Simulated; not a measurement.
# Ir chain started as a zigzag under tension and compression, part 2 of 4

Aim: how do moment and conductance of the Ir chain started as a zigzag follow its length?

DFT PBE, plane waves, PAW; relaxation of a chain's period (the session's first sound run).

So far, absolute moment (μB): step 2 (relaxing the period) 0.585.

## Step 3: Strain along the wire, period over the relaxed period 0.88, k-mesh 1×1×23

This step: DFT PBE, plane waves, PAW; relaxation at a fixed period.

The period is set to 0.88 times the relaxed one and the atoms relax within it: the two rows can move towards or away from each other, so bond angles take up part of the strain.

The cell differs from the one that the last finished run ended in (c 4.006 → 3.525 Å).

Input file input.yaml:

```yaml
crystal:
  lattice:
    - [9.0, 0.0, 0.0]
    - [0.0, 7.5, 0.0]
    - [0.0, 0.0, 3.5249522687]
  atoms:
    - { symbol: Ir, position: [0.440196732, 0.5, 0.0], spin: 0.2 }
    - { symbol: Ir, position: [0.559803268, 0.5, 0.5], spin: 0.2 }
magnetization:
  spin_polarized: true
kpoints:
  mp_grid: { grid: [1, 1, 23] }
scf:
  occupations: { method: fermi_dirac, width: 0.05 }
hamiltonian:
  xc: pbe
relax:
  max_steps: 40
```

Launch:

```bash
> dft run input.yaml --threads 4 --pin off --max-ram 8192MiB --backend cpu --events-out ev --progress --plain --runs-dir out
```

Numbers of over 12 decimals in the logs are rounded to 6 here.

What it wrote:

```text
[...]
Crystal: 2 atoms, lattice volume = 237.934 Å³
Basis set: ecut = 420 eV, 4645 PW (Γ), exchange–correlation on 128×108×48 points (8 copies of the dense FFT grid, shifted against one another)
Bands: 22, of which v1, the nominal top of the filled ones, is band 17 counted from 1 (16 counted from 0)
Symmetry: 8 space group operations
[...]
k-points: 12 of 23
[...]
Starting moments: Σ|m| = 0.4 μB on 2 of 2 sites
[...]
SCF iter   1: F=—  HF=-23861.086455 eV  |F-HF|=—  |Δ(HF+E_count)|=         —  Δρ=1.60e-2 (↑1.51e-2 ↓1.60e-2)  dr2=3.12e0  dr2_m=7.75e-3  M=0.164 μB ∫|m|=0.184 μB  β_m=0.30  ethr=3.10e-3  ⟨swp⟩=6.2  Hψ=2458  notcnv=0
[...]
SCF iter  12: F=-23862.468715 eV  HF=-23862.468715 eV  |F-HF|=5.89e-10  |Δ(HF+E_count)|=   1.95e-8  Δρ=4.36e-7 (↑4.36e-7 ↓4.29e-7)  dr2=2.54e-10  dr2_m=3.12e-10  M=-0.000 μB ∫|m|=0.000 μB  ethr=2.82e-11  ⟨swp⟩=1.0  Hψ=1601  notcnv=0
WARN: the starting moments were not kept: the SCF closed with an absolute magnetisation of 1.7e-4 μB, where they sum to 0.4 μB in size (2 sites). That is at most 0.1 of that sum. Measured as dr2_m measures the in/out step, that magnetisation stands 5.4e-9 eV from none, at or under the dr2_threshold of 2.5e-6 eV: it is no larger than a step whose dr2_m would equal this threshold. The system may hold no moment; this SC [...]
SCF 1 converged in 12 iterations: F = -23862.468715 eV  dr2 = 2.54e-10
[...]
relax step   1: F+E_penalty+E_count = -23862.46871547 eV  Δ(F+E_penalty+E_count) = +0.000e0 eV  max|allowed force component| = 8.278e0 eV/Å  Δτ_max = 0.0000 Å  (12 SCF iters, dr2 threshold 2.50e-6 eV, accepted)
[...]
SCF iter   9: F=-23863.629891 eV  HF=-23863.629889 eV  |F-HF|=1.62e-6  |Δ(HF+E_count)|=   6.60e-7  Δρ=1.64e-5 (↑1.64e-5 ↓8.68e-6)  dr2=8.44e-7  dr2_m=1.69e-7  M=2.393 μB ∫|m|=2.481 μB  ethr=9.63e-8  ⟨swp⟩=2.0  Hψ=1621  notcnv=0
SCF 2 converged in 9 iterations: F = -23863.629891 eV  dr2 = 8.44e-7
[...]
relax step   2: F+E_penalty+E_count = -23863.62989090 eV  Δ(F+E_penalty+E_count) = -1.161e0 eV  max|allowed force component| = 6.936e-1 eV/Å  Δτ_max = 0.1950 Å  (9 SCF iters, dr2 threshold 1.00e-4 eV, accepted)
SCF iter   1: F=—  HF=-23863.646415 eV  |F-HF|=—  |Δ(HF+E_count)|=         —  Δρ=1.87e-3 (↑1.87e-3 ↓1.14e-3)  dr2=2.87e-3  dr2_m=4.21e-3  M=2.254 μB ∫|m|=2.347 μB  β_m=0.65  ethr=4.38e-5  ⟨swp⟩=3.0  Hψ=1328  notcnv=0
[...]
SCF iter   6: F=-23863.646940 eV  HF=-23863.646940 eV  |F-HF|=1.09e-7  |Δ(HF+E_count)|=   1.37e-5  Δρ=1.13e-5 (↑1.13e-5 ↓9.02e-6)  dr2=1.75e-6  dr2_m=4.28e-8  M=2.183 μB ∫|m|=2.267 μB  ethr=5.42e-8  ⟨swp⟩=2.3  Hψ=1856  notcnv=0
SCF 3 converged in 6 iterations: F = -23863.646940 eV  dr2 = 1.75e-6
relax step   3: F+E_penalty+E_count = -23863.64694022 eV  Δ(F+E_penalty+E_count) = -1.705e-2 eV  max|allowed force component| = 4.326e-1 eV/Å  Δτ_max = 0.0149 Å  (6 SCF iters, dr2 threshold 3.01e-5 eV, accepted)
[...]
relax step   4: F+E_penalty+E_count = -23863.64856129 eV  Δ(F+E_penalty+E_count) = -1.621e-3 eV  max|allowed force component| = 4.488e-1 eV/Å  Δτ_max = 0.0239 Å  (6 SCF iters, dr2 threshold 1.17e-5 eV, accepted)
[...]
relax step   5: F+E_penalty+E_count = -23863.65187135 eV  Δ(F+E_penalty+E_count) = -3.310e-3 eV  max|allowed force component| = 2.194e-1 eV/Å  Δτ_max = 0.0165 Å  (5 SCF iters, dr2 threshold 7.84e-5 eV, accepted)
[...]
relax step   6: F+E_penalty+E_count = -23863.65319305 eV  Δ(F+E_penalty+E_count) = -1.322e-3 eV  max|allowed force component| = 1.212e-2 eV/Å  Δτ_max = 0.0062 Å  (5 SCF iters, dr2 threshold 1.15e-5 eV, accepted)
[...]
relax step   7: F+E_penalty+E_count = -23863.65319357 eV  Δ(F+E_penalty+E_count) = -5.244e-7 eV  max|allowed force component| = 1.194e-2 eV/Å  Δτ_max = 0.0000 Å  (4 SCF iters, accepted)
SCF iter   1: F=—  HF=-23863.653197 eV  |F-HF|=—  |Δ(HF+E_count)|=         —  Δρ=1.69e-5 (↑1.69e-5 ↓1.24e-5)  dr2=6.22e-7  dr2_m=2.49e-7  M=2.093 μB ∫|m|=2.174 μB  β_m=0.65  ethr=1.66e-8  ⟨swp⟩=2.2  Hψ=1213  notcnv=0
[...]
SCF iter   5: F=-23863.653197 eV  HF=-23863.653197 eV  |F-HF|=9.13e-10  |Δ(HF+E_count)|=   1.19e-8  Δρ=5.33e-7 (↑4.47e-7 ↓5.33e-7)  dr2=2.18e-9  dr2_m=2.75e-10  M=2.094 μB ∫|m|=2.175 μB  ethr=4.30e-12  ⟨swp⟩=1.0  Hψ=1607  notcnv=0
SCF 8 converged in 5 iterations: F = -23863.653197 eV  dr2 = 2.18e-9
relax step   8: F+E_penalty+E_count = -23863.65319715 eV  Δ(F+E_penalty+E_count) = -3.584e-6 eV  max|allowed force component| = 1.830e-4 eV/Å  Δτ_max = 0.0003 Å  (5 SCF iters, accepted)
SCF converged after 5 iterations
Magnetization: 2.0940 μB (18.0470 up, 15.9530 down)
Absolute magnetization: 2.1749 μB (∫|ρ↑−ρ↓|, with the PAW one-centre terms)
[...]
Per-site moments (μB) at R_I (Å): [(0.743623, 0.931014), (0.743623, 0.931014)]
Free energy (F): -23863.653197 eV
[...]
Internal energy: -23863.626880 eV  (E = F + TS)
E sigma→0 (E₀):  -23863.640039 eV
Entropy (-TS):   -0.026317 eV (-13.159 meV/atom)
Fermi energy:    -0.866510 eV
[...]
--- Forces (eV/Å), atoms counted from 1 ---
  atom   1  Ir     0.00018303     0.00000000     0.00000000
  atom   2  Ir    -0.00018303     0.00000000     0.00000000
  max |Σ_I F_I| component: 0.00e0 eV/Å
--- Relaxed structure (8 steps of the walk, 8 accepted, 0 SCFs on fresh bases) ---
  F+E_penalty+E_count = -23863.65319715 eV   max|allowed force component| = 1.830e-4 eV/Å
  atoms:
    - { symbol: Ir, position: [0.421674, 0.5, 0.0] }
    - { symbol: Ir, position: [0.578326, 0.5, 0.5] }
```

Elapsed: 12 s, on 4 threads of Arm Neoverse V2, shared host; peak memory 0.53 GiB; 44 s of CPU time.

Step by step:

```
step  energy less that of the first step (eV)  largest force component (eV/Å)
   1                                   0.0000                          8.2780
   2                                  -1.1612                          0.6936
   3                                  -1.1782                          0.4326
   4                                  -1.1798                          0.4488
   5                                  -1.1832                          0.2194
   6                                  -1.1845                          0.0121
   7                                  -1.1845                          0.0119
   8                                  -1.1845                          0.0002
```

Forces are held to the 8 operations that the run works with; a distortion that breaks them can't arise in this run.

The atoms that moved most (Å):

```
atom      dx     dy     dz  length
 Ir1  -0.167  0.000  0.000   0.167
 Ir2   0.167  0.000  0.000   0.167
```

The relaxed structure:

```xyz
2
Lattice="9.0000 0.0000 0.0000 0.0000 7.5000 0.0000 0.0000 0.0000 3.5250" Properties=species:S:1:pos:R:3
Ir    3.7951    3.7500    0.0000
Ir    5.2049    3.7500    1.7625
```

Numbers from this step:

| Property | Result |
| --- | --- |
| energy at zero smearing | -23863.6400 eV |
| total moment | 2.094 μB |
| absolute moment | 2.175 μB |

Site moment by atom:

```
atom  site moment (μB)
 Ir1             0.744
 Ir2             0.744
```

The relaxation ends 592 meV an atom lower, with a largest force component of 1.8e-4 eV/Å.

## Step 4: At a set period, period over the relaxed period 0.88, k-mesh 1×1×23

This step: DFT PBE, plane waves, PAW; channels and complex bands of a perfect chain.

The period is set to 0.88 times the relaxed one: the two rows can move towards or away from each other, so bond angles take up part of the strain.

input.yaml, the sections that differ from step 3:

```yaml
crystal:
  lattice:
    - [9.0, 0.0, 0.0]
    - [0.0, 7.5, 0.0]
    - [0.0, 0.0, 3.5249522687]
  atoms:
    - { symbol: Ir, position: [0.4216737519, 0.5, 0.0], spin: 0.74 }
    - { symbol: Ir, position: [0.5783262481, 0.5, 0.5], spin: 0.74 }
output:
  transmission:
    e_range: [-2, 2]
    de: 0.035
    kmesh: [1, 1]
    reduced_basis: true
    leads: [[0, 0]]
  stress: true
# magnetization, kpoints, scf, hamiltonian: as in step 3
# relax: removed
```

What it wrote:

```text
[...]
Crystal: 2 atoms, lattice volume = 237.934 Å³
Basis set: ecut = 420 eV, 4645 PW (Γ)
Bands: 22, of which v1, the nominal top of the filled ones, is band 17 counted from 1 (16 counted from 0)
Symmetry: 8 space group operations
[...]
k-points: 12 of 23
[...]
Starting moments: Σ|m| = 1.48 μB on 2 of 2 sites
[...]
SCF iter   1: F=—  HF=-23863.057608 eV  |F-HF|=—  |Δ(HF+E_count)|=         —  Δρ=1.70e-2 (↑1.69e-2 ↓1.70e-2)  dr2=3.85e0  dr2_m=1.06e-1  M=1.410 μB ∫|m|=1.419 μB  β_m=0.30  ethr=3.10e-3  ⟨swp⟩=6.0  Hψ=2425  notcnv=0
[...]
SCF iter  10: F=-23863.653240 eV  HF=-23863.653240 eV  |F-HF|=4.51e-10  |Δ(HF+E_count)|=   9.21e-9  Δρ=6.44e-7 (↑5.81e-7 ↓6.44e-7)  dr2=6.21e-10  dr2_m=6.58e-10  M=2.094 μB ∫|m|=2.175 μB  ethr=1.19e-10  ⟨swp⟩=2.2  Hψ=1773  notcnv=0
SCF 1 converged in 10 iterations: F = -23863.653240 eV  dr2 = 6.21e-10
[...]
the search or the solves at the SCF's close seem to have found levels that the self-consistency loop had missed (the run counts 1). By its estimate they hold under 1e-12 electrons; where the run keeps them, the occupations were computed again with them
transmission: 10 of 60 steps passed
transmission: 15 of 60 steps passed
[...]
transmission: 60 of 60 steps passed
SCF converged after 10 iterations
Magnetization: 2.0939 μB (18.0470 up, 15.9530 down)
Absolute magnetization: 2.1749 μB (∫|ρ↑−ρ↓|, with the PAW one-centre terms)
[...]
Per-site moments (μB) at R_I (Å): [(0.743614, 0.931014), (0.743614, 0.931014)]
Free energy (F): -23863.653240 eV
[...]
Internal energy: -23863.626924 eV  (E = F + TS)
E sigma→0 (E₀):  -23863.640082 eV
Entropy (-TS):   -0.026316 eV (-13.158 meV/atom)
Fermi energy:    -0.866523 eV
[...]
--- Stress (GPa, compression-positive) ---
       -0.057193       0.000000       0.000000
        0.000000      -0.122482       0.000000
        0.000000       0.000000       4.414967
  P = ⅓ Tr σ = 1.4118 GPa (14.118 kbar)
--- Band table (eV; the first three rows and the last of 24) ---
  k-point 0 ↑: bands = [... 13 lower, -3.5980, -2.4944, -1.4089, -1.1451, -1.0734, -0.8476, -0.1845, 1.2061, ... 1 higher]
  k-point 1 ↑: bands = [... 13 lower, -3.5884, -2.4640, -1.4152, -1.1591, -1.1216, -0.8142, -0.1967, 1.2611, ... 1 higher]
  k-point 2 ↑: bands = [... 13 lower, -3.5598, -2.3783, -1.4342, -1.2621, -1.1946, -0.7145, -0.2314, 1.4184, ... 1 higher]
  k-point 11 ↓: bands = [... 13 lower, -3.2036, -1.7206, -1.5633, -0.3873, -0.3627, 0.1496, 0.5860, 3.0220, ... 1 higher]
--- Transmission ---
  basis      : 595 plane waves across, 5 finite elements along
  points     : 1, standing for a mesh of 1 x 1
  filling    : by the input's occupations and mesh, since the crystals that have channels conduct as metals do. If one of these is a semiconductor, that mesh has misplaced its level
  energies   : 115 from -2.000000 to 1.990000 eV about the Fermi level, 0.035000 eV apart; the leads are filled to 0.000000 eV, and channels, transmission and decay are at -0.005000 eV
  crystal 0  : Ir2, at the sites [0, 0], period 3.5250 Å: whole cells are its period
    offset         : up to 0.0000 Å between an atom of the period and one for which it stands
    filled         : 14.3 meV under the level at which it is neutral
    channels       : 0.000000e0 up, 3.000000e0 down
    conductance    : 1.9070e14 S/m² at 300 K; may be off by some 0.0 % by where its bands' edges are placed, 3.9 % from the distance to neutral
    slowest decay  : 0.0654 /Å at (0.0000, 0.0000)
```

Run time: 46 s. Hardware: 4 threads; peak memory 0.65 GiB.

Reading the cycles: dr2 is the Hartree energy of the density residual (eV), the measure of convergence; HF is the Harris–Foulkes estimate of the energy, which meets the free energy F at convergence.

Numbers from this step:

- energy at zero smearing: -23863.6401 eV
- channels at the energy nearest the Fermi level, spin up: 0
- channels at the energy nearest the Fermi level, spin down: 3
- conductance of the lead as this run defines it: 1.661 G₀
- slowest decay in the lead at the energy nearest the Fermi level: 0.0654 Å⁻¹
- band gap: 0 eV

The open channels of the lead by energy, zero at the Fermi level:

```
energy (eV)  spin up  spin down
     -2.000        0          2
     -1.790        2          0
     -1.615        3          0
     -1.405        3          0
     -1.195        3          2
     -0.985        3          2
     -0.810        3          3
     -0.600        3          3
     -0.390        2          3
     -0.215        1          3
     -0.005        0          3
      0.205        3          2
      0.415        3          2
      0.590        3          2
      0.800        2          3
      1.010        2          3
      1.185        2          2
      1.395        2          2
      1.605        2          2
      1.815        2          2
```

At the computed energy nearest the Fermi level there are 0 spin-up and 3 spin-down channels, and the thermal average gives 1.66 G₀.

## Step 5: Strain along the wire, period over the relaxed period 0.92, k-mesh 1×1×22

This step: DFT PBE, plane waves, PAW; relaxation at a fixed period.

The period is set to 0.92 times the relaxed one and the atoms relax within it: the two rows can move towards or away from each other, so bond angles take up part of the strain.

The cell differs from the one that the last finished run ended in (c 3.525 → 3.685 Å).

input.yaml, the sections that differ from step 4:

```yaml
crystal:
  lattice:
    - [9.0, 0.0, 0.0]
    - [0.0, 7.5, 0.0]
    - [0.0, 0.0, 3.6851773719]
  atoms:
    - { symbol: Ir, position: [0.440196732, 0.5, 0.0], spin: 0.2 }
    - { symbol: Ir, position: [0.559803268, 0.5, 0.5], spin: 0.2 }
kpoints:
  mp_grid: { grid: [1, 1, 22] }
relax:
  max_steps: 40
# magnetization, scf, hamiltonian: as in step 4
# output: removed
```

What it wrote:

```text
[...]
Crystal: 2 atoms, lattice volume = 248.749 Å³
Basis set: ecut = 420 eV, 4863 PW (Γ), exchange–correlation on 128×108×50 points (8 copies of the dense FFT grid, shifted against one another)
Bands: 22, of which v1, the nominal top of the filled ones, is band 17 counted from 1 (16 counted from 0)
Symmetry: 8 space group operations
[...]
k-points: 12 of 22
[...]
--- Forces (eV/Å), atoms counted from 1 ---
  atom   1  Ir    -0.00089548     0.00000000     0.00000000
  atom   2  Ir     0.00089548    -0.00000000    -0.00000000
  max |Σ_I F_I| component: 1.08e-19 eV/Å
--- Relaxed structure (6 steps of the walk, 6 accepted, 0 SCFs on fresh bases) ---
  F+E_penalty+E_count = -23863.91159053 eV   max|allowed force component| = 8.955e-4 eV/Å
  atoms:
    - { symbol: Ir, position: [0.427030, 0.500000, 0] }
    - { symbol: Ir, position: [0.572970, 0.500000, 0.5] }
[key lines of the parts left out:]
SCF converged after 5 iterations
Magnetization: 1.8956 μB (17.9478 up, 16.0522 down)
Free energy (F): -23863.911591 eV
Fermi energy:    -1.095001 eV
```

Wall time 9.5 s (4 threads); peak memory 0.53 GiB; 35 s of CPU time.

Relaxation path:

```
step  energy less that of the first step (eV)  largest force component (eV/Å)
   1                                   0.0000                          4.2443
   2                                  -0.2527                          1.9102
   3                                  -0.3528                          0.1422
   4                                  -0.3535                          0.0427
   5                                  -0.3535                          0.0199
   6                                  -0.3535                          0.0009
```

Forces are held to the 8 operations that the run works with; a distortion that breaks them can't arise in this run.

The atoms that moved most (Å):

```
atom      dx     dy     dz  length
 Ir1  -0.119  0.000  0.000   0.119
 Ir2   0.119  0.000  0.000   0.119
```

Final coordinates:

```xyz
2
Lattice="9.0000 0.0000 0.0000 0.0000 7.5000 0.0000 0.0000 0.0000 3.6852" Properties=species:S:1:pos:R:3
Ir    3.8433    3.7500    0.0000
Ir    5.1567    3.7500    1.8426
```

The relaxation ends 177 meV an atom lower, with a largest force component of 8.9e-4 eV/Å.

## Step 6: At a set period, period over the relaxed period 0.92, k-mesh 1×1×22

This step: DFT PBE, plane waves, PAW; channels and complex bands of a perfect chain.

The period is set to 0.92 times the relaxed one: the two rows can move towards or away from each other, so bond angles take up part of the strain.

input.yaml, the sections that differ from step 5:

```yaml
crystal:
  lattice:
    - [9.0, 0.0, 0.0]
    - [0.0, 7.5, 0.0]
    - [0.0, 0.0, 3.6851773719]
  atoms:
    - { symbol: Ir, position: [0.4270296548, 0.5, 0.0], spin: 0.69 }
    - { symbol: Ir, position: [0.5729703452, 0.5, 0.5], spin: 0.69 }
output:
  transmission:
    e_range: [-2, 2]
    de: 0.035
    kmesh: [1, 1]
    reduced_basis: true
    leads: [[0, 0]]
  stress: true
# magnetization, kpoints, scf, hamiltonian: as in step 5
# relax: removed
```

What it wrote:

```text
[...]
Crystal: 2 atoms, lattice volume = 248.749 Å³
Basis set: ecut = 420 eV, 4863 PW (Γ)
Bands: 22, of which v1, the nominal top of the filled ones, is band 17 counted from 1 (16 counted from 0)
Symmetry: 8 space group operations
[...]
k-points: 12 of 22
[...]
Starting moments: Σ|m| = 1.38 μB on 2 of 2 sites
[...]
--- Transmission ---
  basis      : 595 plane waves across, 5 finite elements along
  points     : 1, standing for a mesh of 1 x 1
[...]
crystal 0  : Ir2, at the sites [0, 0], period 3.6852 Å: whole cells are its period
[...]
filled         : 14.1 meV over the level at which it is neutral
    channels       : 0.000000e0 up, 3.000000e0 down
[...]
slowest decay  : 0.0678 /Å at (0.0000, 0.0000)
[key lines of the parts left out:]
SCF converged after 18 iterations
Magnetization: 1.8955 μB (17.9478 up, 16.0522 down)
Free energy (F): -23863.911603 eV
Fermi energy:    -1.095040 eV
P = ⅓ Tr σ = 0.9429 GPa (9.429 kbar)
```

The job ended after 51 s (4 threads; peak memory 0.65 GiB).

At the computed energy nearest the Fermi level there are 0 spin-up and 3 spin-down channels, and the thermal average gives 1.54 G₀.

[end of part 2 of 4]

[Logs are printed without paths, hosts, clocks, repeated set-up lines and the standing remarks that a program may print on its own settings, such as how far it seeks lower states.]

[Hosts, paths, dates, database ids (printed as entryN), source tags and the programs' standing remarks are cut or masked in the printed files.]
